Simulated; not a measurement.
Records of electronic-structure calculations.

### NbB3 (built on the sites of a database entry of TaGa3): the cell at rest

The structure is tetragonal, space group I4/mmm (No. 139). The conventional cell has a = 3.121 Å, b = 3.121 Å, c = 7.365 Å, α = 90.00°, β = 90.00°, γ = 90.00°. Nb has 12 B at 2.21 to 2.41 Å nearest. B has 4 Nb at 2.21 Å nearest. B has 8 B at 2.21 to 2.41 Å and 4 Nb at 2.41 Å nearest. Farther neighbours are not listed.

```xyz
4
Lattice="-1.5606 1.5606 3.6827 1.5606 -1.5606 3.6827 1.5606 1.5606 -3.6827" Properties=species:S:1:pos:R:3 pbc="T T T"
Nb    0.0000    0.0000    0.0000
B     0.0000    0.0000    3.6827
B     0.0000    1.5606    1.8413
B     1.5606    0.0000    1.8413
```

* method: DFT PBE+D3(BJ), scalar-relativistic, plane waves, PAW
* program: unnamed code
* settings of one run: cutoff 420 eV, 20×20×20 k-mesh, Methfessel-Paxton occupations, smearing width 0.2 eV
* cost: 4 runs, 21 s in all on 8 threads of Intel Xeon Platinum 8488C (Sapphire Rapids), shared host (the runs of this entry)
* notes: The structure was built from a prototype and need not be the compound’s stable phase. The starting cell was built on a prototype and not taken from a measurement, so the phase need not exist.
* space group after relaxation (within 0.01 Å): I4/mmm
* lattice constant a: 3.121 Å
* lattice constant b: 3.121 Å
* lattice constant c: 7.365 Å
* volume per atom: 8.97 Å³

The forces vanish by symmetry and the pressure is 0.000 GPa, within the tolerances set. The cell now holds 8.97 Å³/atom. The relaxation keeps the symmetry of its start, so it says nothing on stability against lower symmetry.

[Logs are printed without paths, hosts, clocks, repeated set-up lines and the standing remarks that a program may print on its own settings, such as how far it seeks lower states.]

[Hosts, paths, dates, database ids (printed as entryN), source tags and the programs' standing remarks are cut or masked in the printed files.]
